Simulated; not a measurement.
# Fe(100) / 5 layers LiH / Fe(100) under bias, part 3 of 3

How much leaks through the barrier in Fe(100) / 5 layers LiH / Fe(100)?

unnamed code; plane-wave DFT, PBE+D3(BJ), PAW files, collinear spin; relaxation of a short slab with its lowest layers held; PAW set soft_1 (the session's first sound run).

So far. Step 2 (Relaxing the junction's middle): The largest force component on a free atom ends at 0.020 eV/Å, under the tolerance of 0.03, after 25 steps. Step 3 (Under bias): The biased cycles converged, and the potential of a lead differs from one period to the next by at most 46 meV, within some hundredths of an eV as wanted.

### Step 5. The sweep with antiparallel moments

The upper electrode's moments are turned round and all else is kept, so that majority electrons of one side must enter minority states of the other.

o

This step: plane-wave DFT, PBE, PAW files, collinear spin; density and current solved under bias between two reservoirs (Landauer), middle relaxed in a short slab, bulk layers laid on; PAW set soft_1.

File input.yaml:

```yaml
crystal:
  lattice:
    - [2.8665, 0.0, 0.0]
    - [0.0, 2.8665, 0.0]
    - [0.0, 0.0, 65.9702915515]
  atoms:
    - { symbol: Fe, position: [0.5, 0.5, 0.1061083684], spin: 3.0 }
    - { symbol: Fe, position: [0.0, 0.0, 0.1278340568], spin: 3.0 }
    - { symbol: Fe, position: [0.5, 0.5, 0.1495597453], spin: 3.0 }
    - { symbol: Fe, position: [0.0, 0.0, 0.1712854337], spin: 3.0 }
    - { symbol: Fe, position: [0.5, 0.5, 0.1930111221], spin: 3.0 }
    - { symbol: Fe, position: [0.0, 0.0, 0.2147368106], spin: 3.0 }
    - { symbol: Fe, position: [0.5, 0.5, 0.236462499], spin: 3.0 }
    - { symbol: Fe, position: [0.0, 0.0, 0.2581881874], spin: 3.0 }
    - { symbol: Fe, position: [0.5, 0.5, 0.2799138759], spin: 3.0 }
    - { symbol: Fe, position: [0.0, 0.0, 0.3016395643], spin: 3.0 }
    - { symbol: Fe, position: [0.5, 0.5, 0.3233652527], spin: 3.0 }
    - { symbol: Fe, position: [0.0, 0.0, 0.3450909412], spin: 3.0 }
    - { symbol: Fe, position: [0.5, 0.5, 0.3668166296], spin: 3.0 }
    - { symbol: Fe, position: [0.0, 0.0, 0.388542318], spin: 3.0 }
    - { symbol: Fe, position: [0.5, 0.5, 0.4112786855], spin: 3.0 }
    - { symbol: Fe, position: [0.0, 0.0, 0.4291852262], spin: 3.0 }
    - { symbol: H, position: [0.0, 0.0, 0.4537357175] }
    - { symbol: Li, position: [0.5, 0.5, 0.4533375365] }
    - { symbol: H, position: [0.5, 0.5, 0.4823068296] }
    - { symbol: Li, position: [0.0, 0.0, 0.4824976205] }
    - { symbol: H, position: [0.0, 0.0, 0.5113668909] }
    - { symbol: Li, position: [0.5, 0.5, 0.5113715912] }
    - { symbol: H, position: [0.5, 0.5, 0.5404294657] }
    - { symbol: Li, position: [0.0, 0.0, 0.5402424655] }
    - { symbol: H, position: [0.0, 0.0, 0.5689935343] }
    - { symbol: Li, position: [0.5, 0.5, 0.569396797] }
    - { symbol: Fe, position: [0.0, 0.0, 0.593546834], spin: -3.0 }
    - { symbol: Fe, position: [0.5, 0.5, 0.611457682], spin: -3.0 }
    - { symbol: Fe, position: [0.0, 0.0, 0.6331833704], spin: -3.0 }
    - { symbol: Fe, position: [0.5, 0.5, 0.6549090588], spin: -3.0 }
    - { symbol: Fe, position: [0.0, 0.0, 0.6766347473], spin: -3.0 }
    - { symbol: Fe, position: [0.5, 0.5, 0.6983604357], spin: -3.0 }
    - { symbol: Fe, position: [0.0, 0.0, 0.7200861241], spin: -3.0 }
    - { symbol: Fe, position: [0.5, 0.5, 0.7418118126], spin: -3.0 }
    - { symbol: Fe, position: [0.0, 0.0, 0.763537501], spin: -3.0 }
    - { symbol: Fe, position: [0.5, 0.5, 0.7852631894], spin: -3.0 }
    - { symbol: Fe, position: [0.0, 0.0, 0.8069888779], spin: -3.0 }
    - { symbol: Fe, position: [0.5, 0.5, 0.8287145663], spin: -3.0 }
    - { symbol: Fe, position: [0.0, 0.0, 0.8504402547], spin: -3.0 }
    - { symbol: Fe, position: [0.5, 0.5, 0.8721659432], spin: -3.0 }
    - { symbol: Fe, position: [0.0, 0.0, 0.8938916316], spin: -3.0 }
magnetization:
  spin_polarized: true
kpoints:
  mp_grid: { grid: [7, 7, 1] }
hamiltonian:
  xc: pbe
  pseudopotentials: { kind: paw, paw: { folder: soft_1 } }
scf:
  occupations: { method: fermi_dirac, width: 0.1 }
  max_iter: 80
output:
  current_voltage:
    leads: [[5, 7], [34, 36]]
    bias: [0.25, 0.5, 1.0]
    kmesh: [18, 18]
    de: 0.036
    electrode_ends: [15, 26]
  write_potential: true
  write_density: true
  volumetric_format: npy
```

Launch:

```
$ dft run input.yaml --threads 4 --pin off --max-ram 15360MiB --backend cpu --events-out ev --progress --plain --runs-dir out
```

Numbers of over 12 decimals in the logs are rounded to 6 here.

The program printed:

```text
[...]
Crystal: 41 atoms, lattice volume = 542.066 Å³
Basis set: ecut = 420 eV, 10593 PW (Γ)
Bands: 366, of which v1, the nominal top of the filled ones, is band 258 counted from 1 (257 counted from 0)
Symmetry: 8 space group operations
[...]
k-points: 10 of 49
[...]
Starting moments: Σ|m| = 93 μB on 31 of 41 sites
[...]
SCF iter   1: F=—  HF=-140001.493748 eV  |F-HF|=—  |Δ(HF+E_count)|=         —  Δρ=7.93e-2 (↑7.93e-2 ↓7.82e-2)  dr2=3.15e2  dr2_m=1.94e1  M=2.251 μB ∫|m|=69.011 μB  β_m=0.30  ethr=3.10e-3  ⟨swp⟩=6.2  Hψ=29285  notcnv=0  defer=729
[...]
SCF iter  17: F=-139998.307431 eV  HF=-139998.307431 eV  |F-HF|=4.59e-8  |Δ(HF+E_count)|=   1.63e-8  Δρ=1.78e-6 (↑1.78e-6 ↓1.59e-6)  dr2=5.08e-8  dr2_m=5.57e-9  M=2.281 μB ∫|m|=71.592 μB  ethr=8.75e-12  ⟨swp⟩=12.9  Hψ=39229  notcnv=0
SCF 1 converged in 17 iterations: F = -139998.307431 eV  dr2 = 5.08e-8
[...]
bias +0 V, iteration  1: dr2 2.82e-1 eV, mean Fermi level 11.6485 eV
bias +0 V, iteration  2: dr2 1.40e-1 eV, mean Fermi level 11.6506 eV
bias +0 V, iteration  3: dr2 2.40e-3 eV, mean Fermi level 11.6481 eV
bias +0 V, iteration  4: dr2 4.89e-4 eV, mean Fermi level 11.6517 eV
bias +0 V, iteration  5: dr2 9.98e-4 eV, mean Fermi level 11.6501 eV
bias +0 V, iteration  6: dr2 7.84e-4 eV, mean Fermi level 11.6511 eV
bias +0 V, iteration  7: dr2 2.75e-4 eV, mean Fermi level 11.6502 eV
bias +0 V, iteration  8: dr2 6.51e-5 eV, mean Fermi level 11.6512 eV
bias +0 V, iteration  9: dr2 1.57e-4 eV, mean Fermi level 11.6510 eV
bias +0 V, iteration 10: dr2 9.56e-5 eV, mean Fermi level 11.6510 eV
bias +0 V, iteration 11: dr2 3.43e-5 eV, mean Fermi level 11.6508 eV
bias +0 V, iteration 12: dr2 4.83e-6 eV, mean Fermi level 11.6511 eV
bias +0 V, iteration 13: dr2 5.89e-7 eV, mean Fermi level 11.6509 eV
bias +0 V, iteration 14: dr2 1.56e-7 eV, mean Fermi level 11.6510 eV
bias +0 V, iteration 15: dr2 1.15e-7 eV, mean Fermi level 11.6510 eV
bias +0 V, iteration 16: dr2 3.00e-7 eV, mean Fermi level 11.6510 eV
bias +0 V, iteration 17: dr2 7.19e-8 eV, mean Fermi level 11.6510 eV
bias +0.25 V, iteration  1: dr2 3.77e2 eV, mean Fermi level 11.6563 eV
bias +0.25 V, iteration  2: dr2 8.84e1 eV, mean Fermi level 11.6477 eV
bias +0.25 V, iteration  3: dr2 7.67e0 eV, mean Fermi level 11.6463 eV
bias +0.25 V, iteration  4: dr2 5.51e-1 eV, mean Fermi level 11.6543 eV
bias +0.25 V, iteration  5: dr2 1.59e-1 eV, mean Fermi level 11.6447 eV
bias +0.25 V, iteration  6: dr2 9.21e-2 eV, mean Fermi level 11.6505 eV
bias +0.25 V, iteration  7: dr2 3.41e-1 eV, mean Fermi level 11.6425 eV
bias +0.25 V, iteration  8: dr2 9.30e-3 eV, mean Fermi level 11.6504 eV
bias +0.25 V, iteration  9: dr2 3.03e-2 eV, mean Fermi level 11.6484 eV
bias +0.25 V, iteration 10: dr2 8.86e-4 eV, mean Fermi level 11.6488 eV
bias +0.25 V, iteration 11: dr2 5.08e-4 eV, mean Fermi level 11.6482 eV
bias +0.25 V, iteration 12: dr2 2.34e-3 eV, mean Fermi level 11.6489 eV
bias +0.25 V, iteration 13: dr2 1.55e-3 eV, mean Fermi level 11.6480 eV
bias +0.25 V, iteration 14: dr2 5.15e-4 eV, mean Fermi level 11.6480 eV
bias +0.25 V, iteration 15: dr2 1.10e-4 eV, mean Fermi level 11.6484 eV
bias +0.25 V, iteration 16: dr2 4.03e-5 eV, mean Fermi level 11.6479 eV
bias +0.25 V, iteration 17: dr2 3.43e-5 eV, mean Fermi level 11.6482 eV
bias +0.25 V, iteration 18: dr2 1.82e-5 eV, mean Fermi level 11.6483 eV
bias +0.25 V, iteration 19: dr2 9.19e-6 eV, mean Fermi level 11.6483 eV
bias +0.25 V, iteration 20: dr2 1.01e-6 eV, mean Fermi level 11.6483 eV
bias +0.25 V, iteration 21: dr2 2.53e-7 eV, mean Fermi level 11.6483 eV
bias +0.25 V, iteration 22: dr2 7.13e-8 eV, mean Fermi level 11.6483 eV
bias +0.5 V, iteration  1: dr2 3.02e-5 eV, mean Fermi level 11.6455 eV
[...]
bias +1 V, iteration  3: dr2 5.90e-5 eV, mean Fermi level 11.6367 eV
bias +1 V, iteration  4: dr2 1.26e-5 eV, mean Fermi level 11.6361 eV
bias +1 V, iteration  5: dr2 1.57e-4 eV, mean Fermi level 11.6362 eV
bias +1 V, iteration  6: dr2 2.55e-5 eV, mean Fermi level 11.6362 eV
bias +1 V, iteration  7: dr2 3.72e-6 eV, mean Fermi level 11.6362 eV
bias +1 V, iteration  8: dr2 6.19e-6 eV, mean Fermi level 11.6361 eV
bias +1 V, iteration  9: dr2 6.52e-7 eV, mean Fermi level 11.6362 eV
bias +1 V, iteration 10: dr2 3.48e-7 eV, mean Fermi level 11.6362 eV
bias +1 V, iteration 11: dr2 8.85e-7 eV, mean Fermi level 11.6361 eV
bias +1 V, iteration 12: dr2 2.03e-6 eV, mean Fermi level 11.6361 eV
bias +1 V, iteration 13: dr2 3.21e-7 eV, mean Fermi level 11.6361 eV
bias +1 V, iteration 14: dr2 1.62e-8 eV, mean Fermi level 11.6361 eV
transmission: 451 of 4510 steps passed
transmission: 902 of 4510 steps passed
[...]
transmission: 5060 of 5060 steps passed
[...]
SCF converged after 17 iterations
Magnetization: 2.2813 μB (259.1406 up, 256.8594 down)
Absolute magnetization: 71.6332 μB (∫|ρ↑−ρ↓|, with the PAW one-centre terms)
[...]
Per-site moments (μB) at R_I (Å): [(2.983156, 1.024016), (2.415776, 1.024016), (2.412370, 1.024016), (2.294106, 1.024016), (2.295078, 1.024016), (2.276967, 1.024016), (2.275550, 1.024016), (2.274013, 1.024016), (2.273070, 1.024016), (2.280922, 1.024016), (2.263190, 1.024016), (2.303726, 1.024016), (2.322657, 1.024016), (2.414150, 1.024016), (2.051923, 0.967739), (0.427458, 0.668086), (-0.00615207, 0.668086), (-0.0057 [...]
Free energy (F): -139998.307431 eV
[...]
Internal energy: -139997.241312 eV  (E = F + TS)
E sigma→0 (E₀):  -139997.774372 eV
Entropy (-TS):   -1.066119 eV (-26.003 meV/atom)
Fermi energy:    11.644541 eV
[...]
--- Band table (eV; the first three rows and the last of 20) ---
  k-point 0 ↑: bands = [... 254 lower, 11.5068, 11.5146, 11.5381, 11.5381, 11.6093, 11.6664, 11.6742, 11.6742, ... 104 higher]
  k-point 1 ↑: bands = [... 254 lower, 11.4879, 11.5243, 11.5706, 11.5861, 11.6123, 11.6255, 11.6454, 11.6886, ... 104 higher]
  k-point 2 ↑: bands = [... 254 lower, 11.5135, 11.5198, 11.5208, 11.5394, 11.6770, 11.7153, 11.7168, 11.7780, ... 104 higher]
  k-point 9 ↓: bands = [... 254 lower, 11.6210, 11.7169, 11.7441, 12.2975, 12.5426, 12.6427, 12.7976, 12.8162, ... 104 higher]
--- Current–voltage curve ---
[...]
electrodes : end at 28.31 and 39.16 Å
  density    : 392 bands, filled at a thermal energy of 1.000e-1 eV; current at 300 K
[...]
+0.25     7.5859e-9           5.9633e-9            7.5408e-9      6.3780e-10     +0.250           1.81e-3           44.5   22
[...]
At 0 V the conductance is 3.1751e-8 S, 3.8641e11 S/m².
```

Wall time 53 min (4 threads of Intel Xeon Platinum 8375C at 2.90GHz (Ice Lake), shared host); peak memory 6.6 GiB; 3.2 h of CPU time.

Numbers from this step:

```yaml
free_energy: -139998.3074 eV
magnetization: 2.281 μB
conductance_at_0_v: 3.86e11 S/m²
conductance_at_0_v_per_cell: 4.10e-4 G₀
current_at_0p25_v: 7.59e-9 A
voltage_drop_at_0p25_v: 0.2499 V
current_at_0p5_v: 2.16e-8 A
voltage_drop_at_0p5_v: 0.4997 V
current_at_1_v: 9.84e-8 A
voltage_drop_at_1_v: 0.9989 V
i_v_at_the_lowest_positive_bias_per_cell: 3.92e-4 G₀
```

Cell area 8.217 Å². Current through one cell against bias:

```tsv
bias (V)	I (nA)	current ampere up (nA)	current_ampere down (nA)
0.000	0	0	0
0.250	7.59	3.73	3.85
0.500	21.6	9.69	11.9
1.000	98.4	30.1	68.2
```

Curves for up to five of the biases; the window between the two Fermi levels is ±V/2. Transmission per spin, zone mean, spin up against energy, zero at the mean Fermi level; read off at these points:

```tsv
energy (eV)	0 V	0.25 V	0.5 V	1 V
-0.792	-	-	-	8.3e-5
-0.684	-	-	-	8.3e-5
-0.576	-	-	-	6.9e-5
-0.468	-	-	1.5e-4	8.8e-5
-0.324	-	2.0e-4	1.7e-4	1.7e-4
-0.216	1.9e-4	2.1e-4	2.8e-4	2.5e-4
-0.108	2.2e-4	2.5e-4	4.4e-4	3.2e-4
0.000	4.0e-4	2.9e-4	4.1e-4	5.1e-4
0.108	8.2e-4	6.2e-4	4.7e-4	5.0e-4
0.144	9.2e-4	7.5e-4	5.8e-4	4.2e-4
0.216	9.1e-4	0.00113	9.2e-4	5.5e-4
0.252	9.2e-4	8.9e-4	9.7e-4	6.1e-4
0.324	-	0.00114	7.8e-4	9.0e-4
0.468	-	-	0.00133	0.00373
0.576	-	-	-	0.00999
0.684	-	-	-	0.0348
0.792	-	-	-	0.0367
```

Curves for up to five of the biases; the window between the two Fermi levels is ±V/2. The transmission per spin, zone mean, spin down by energy, zero at the mean Fermi level; read off at these points:

```tsv
energy (eV)	0 V	0.25 V	0.5 V	1 V
-0.792	-	-	-	5.7e-5
-0.720	-	-	-	9.7e-5
-0.648	-	-	-	1.7e-4
-0.612	-	-	-	1.6e-4
-0.540	-	-	6.1e-4	3.9e-4
-0.468	-	-	0.00134	9.7e-4
-0.396	-	2.9e-4	0.00139	6.7e-4
-0.360	-	2.4e-4	6.0e-4	8.7e-4
-0.288	2.2e-4	2.6e-4	4.2e-4	0.00133
-0.216	1.7e-4	3.1e-4	3.4e-4	0.00146
-0.144	1.6e-4	3.1e-4	4.7e-4	0.00335
-0.108	2.1e-4	3.2e-4	4.6e-4	0.00117
-0.036	3.0e-4	3.5e-4	4.6e-4	0.00186
0.000	3.8e-4	3.6e-4	3.2e-4	0.00152
0.036	4.9e-4	3.8e-4	4.0e-4	0.00135
0.108	7.5e-4	4.5e-4	2.3e-4	0.00140
0.144	0.00107	6.2e-4	3.5e-4	0.00179
0.216	8.5e-4	3.1e-4	0.00125	0.00167
0.288	8.7e-4	0.00103	0.00255	0.00219
0.360	-	0.00821	0.00315	0.00140
0.396	-	0.00581	0.00411	0.00161
0.468	-	-	0.00573	0.00215
0.540	-	-	0.00691	0.0102
0.612	-	-	-	0.0151
0.648	-	-	-	0.0162
0.720	-	-	-	0.0132
0.792	-	-	-	0.0177
```

The open channels of the leads at 0 V, zone mean by energy, zero at the Fermi level:

```tsv
energy (eV)	channels left up	channels_left down	channels right up	channels_right down
-0.288	2.19	1.19	1.18	2.17
-0.252	2.20	1.13	1.12	2.10
-0.216	2.17	1.10	1.10	2.17
-0.180	2.20	1.03	1.03	2.15
-0.144	2.18	1.03	1.03	2.18
-0.108	2.10	0.994	0.994	2.10
-0.072	2.07	0.969	0.969	2.07
-0.036	2.04	0.858	0.858	2.06
0.000	1.93	0.883	0.883	1.88
0.036	1.91	0.870	0.870	1.86
0.072	1.76	0.815	0.815	1.76
0.108	1.54	0.796	0.796	1.54
0.144	1.45	0.846	0.846	1.44
0.180	1.23	0.883	0.883	1.24
0.216	1.21	0.907	0.907	1.23
0.252	1.16	0.858	0.858	1.13
0.288	1.10	0.895	0.895	1.10
```

Hartree potential energy less that at 0 V, planar mean against z:

```tsv
z (Å)	0.25 V (eV)	0.5 V (eV)	1 V (eV)
0	-0.00433	-0.00716	-0.0134
2	0.0436	0.0885	0.177
4	0.0911	0.183	0.365
6	0.123	0.246	0.489
8	0.122	0.244	0.485
10	0.122	0.244	0.485
12	0.122	0.244	0.485
14	0.122	0.244	0.485
16	0.122	0.243	0.484
18	0.122	0.243	0.483
20	0.122	0.244	0.485
22	0.122	0.244	0.485
24	0.122	0.244	0.485
26	0.123	0.244	0.485
28	0.123	0.244	0.486
30	0.108	0.216	0.433
32	0.0530	0.108	0.232
34	-0.00618	-0.00958	0.00337
36	-0.0661	-0.130	-0.243
38	-0.118	-0.236	-0.472
40	-0.128	-0.256	-0.515
42	-0.128	-0.257	-0.516
44	-0.128	-0.256	-0.515
46	-0.128	-0.256	-0.515
48	-0.128	-0.256	-0.514
50	-0.128	-0.256	-0.514
52	-0.128	-0.256	-0.514
54	-0.128	-0.256	-0.515
56	-0.128	-0.256	-0.515
58	-0.128	-0.256	-0.515
60	-0.129	-0.258	-0.518
62	-0.0982	-0.195	-0.390
64	-0.0513	-0.101	-0.201
```

The conductance at 0 V is 3.9e11 S/m², 0.22 times the 1.8e12 S/m² of the last finished run.

### Step 6. Differences of the sweep

This step: plane-wave DFT, PBE, PAW files, collinear spin; density and current solved under bias between two reservoirs (Landauer), differences of the sweep; PAW set soft_1.

Table of dI/dV by differences by bias:

```tsv
bias (V)	dI/dV by differences (G0 a cell)
0.125	3.9e-4
0.375	7.2e-4
0.750	0.00198
```

### Step 7. Magnetoresistance at zero bias

 

This step: plane-wave DFT, PBE, PAW files, collinear spin; density and current solved under bias between two reservoirs (Landauer), middle relaxed in a short slab, bulk layers laid on; (parallel - antiparallel) / antiparallel; PAW set soft_1.

Numbers from this step:

```
parallel                 : 1.77e12
antiparallel             : 3.86e11
tunnel magnetoresistance : 359.3 %
```

The parallel state passes 4.59 times what the antiparallel one does.

### Step 8. Magnetoresistance at 0.5 V

Numbers from this step:

| Item | Value |
| --- | --- |
| parallel | 6.71e-8 |
| antiparallel | 2.16e-8 |
| tunnel magnetoresistance | 210.7 % |

The parallel state passes 3.11 times what the antiparallel one does.

### Step 9. Magnetoresistance at 1 V

Numbers from this step:

* parallel: 1.54e-7
* antiparallel: 9.84e-8
* tunnel magnetoresistance: 56.40 %

The parallel state passes 1.56 times what the antiparallel one does.

### Step 10. Results

```yaml
conductance_at_0_v_parallel_moments: 1.8e12 S/m²
current_density_at_0p25_v_parallel_moments: 3.72e11 A/m²
current_density_at_0p5_v_parallel_moments: 8.16e11 A/m²
current_density_at_1_v_parallel_moments: 1.87e12 A/m²
voltage_drop_at_1_v_parallel_moments: 0.999 V
tunnel_magnetoresistance_at_zero_bias: 359 %
tunnel_magnetoresistance_of_the_current_at_0p5_v: 211 %
tunnel_magnetoresistance_of_the_current_at_1_v: 56.4 %
```

With parallel moments the junction passes 1.9e12 A/m² at 1 V and has a conductance of 1.8e12 S/m² at 0 V; the magnetoresistance at zero bias is 359 %. With 0.0019 G0 per surface cell the junction is in the tunnelling regime. 99.9 % of the bias falls between the cuts in the two leads at 1 V, the rest at the reservoirs. I/V changes by a factor of 1.3 from 0.25 to 1 V: the curve is superlinear. The program's estimate of what unresolved edges and levels may hide is 0.29 times the current at worst; it passes a fifth at 0.25 V, so those currents, and ratios taken from them, are uncertain by as much. On every other k-point the current of the parallel run differs by up to 17 % (at 0.25 V), so the mesh isn't converged. On every other k-point the current of the antiparallel run differs by up to 35 % (at 0.5 V), so the mesh isn't converged. There the estimate for unresolved edges and levels reaches 0.32 times the current. The magnetoresistance goes from 359 % at zero bias to 56 % at the largest bias. Spin flips, magnons and disorder, which lower it in experiments, are absent. A semilocal functional makes the barrier's gap too small, which is expected to leave the current too high. One magnetic start was tried for each arrangement, and the two spins conduct in parallel without mixing. The LiH is strained by -0.71 % in plane.

[Logs are printed without paths, hosts, clocks, repeated set-up lines and the standing remarks that a program may print on its own settings, such as how far it seeks lower states.]

[Hosts, paths, dates, database ids (printed as entryN), source tags and the programs' standing remarks are cut or masked in the printed files.]
